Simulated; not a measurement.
# honeycomb BAs bilayer, AB: gap against displacement field D/eps0, fitted and tested on a withheld row

System: honeycomb BAs bilayer, AB, 2 As and 2 B in the cell. Cell as run: a = 3.371, b = 3.371, c = 36.666 Å, angles 90.0, 90.0, 120.0°, 4 atoms. From the study “The honeycomb BAs bilayer (AB) between two gates”.

Method: plane-wave DFT, PBE-D3(BJ), built-in PAW; response to a displacement field between two gates. The program's warnings: xc potential rough in thin density. Spin-orbit coupling is left out.

The smaller of the gaps on the path and on the k-mesh, counted as 0 under 0.03 eV.

Results; the value marked ? is withheld:

```csv
displacement field D/eps0 (V/nm),gap (eV)
-1.8095,?
0,0.6339
0.90476,0.5904
1.8095,0.5461
2.7143,0.4948
3.619,0.4425
```

Q: Fit the rows given and predict the gap at displacement field D/eps0 = -1.8095 V/nm.

**Law.** A field shifts band edges to first order where they sit on different layers and to second order through mixing, so the gap is fitted as a parabola in the field. In symbols, E_g = c0 + c1 D + c2 D², with gap in eV.

**Fit.** Least squares on 5 rows gives c0 = 0.633705, c1 = -0.045107 and c2 = -0.0021469.

```csv
displacement field D/eps0 (V/nm),computed,fit,computed − fit
0,0.6339,0.63370,0.00020
0.90476,0.5904,0.59114,-0.00074
1.8095,0.5461,0.54505,0.00105
2.7143,0.4948,0.49545,-0.00065
3.619,0.4425,0.44234,0.00016
```

The linear term is -0.0451 eV per V/nm and the quadratic one -0.00215 eV per (V/nm)².

**Prediction.** At displacement field D/eps0 = -1.8095 V/nm the law predicts 0.70830 eV. The computed value is 0.7175 eV, 0.00920 above the prediction (1.3 % of it). The row lies beyond the fitted rows, so this is an extrapolation. The miss is 14 times the rms residual of the fit, 0.00065.

So the prediction fails: the law follows the fitted rows but not this one.

Measured cost of this study's runs, whether or not they are used above (PBE-D3(BJ), BAs, 4 atoms, k-mesh 48×48×1, cutoff 420 eV), all on 4 threads of AMD EPYC 9R14 (Zen 4), shared host:

| run | runs | wall time |
| --- | --- | --- |
| SCF, bands and DOS | 3 | 32 to 37 s each |
| SCF and bands | 3 | 35 s each |

[Logs are printed without paths, hosts, clocks, repeated set-up lines and the standing remarks that a program may print on its own settings, such as how far it seeks lower states.]

[Hosts, paths, dates, database ids (printed as entryN), source tags and the programs' standing remarks are cut or masked in the printed files.]

[Maps of the electrostatic potential energy from the program leave out the sawtooth potential of an applied field or a dipole correction, so their vacuum need not be flat; planar profiles and work functions include it.]
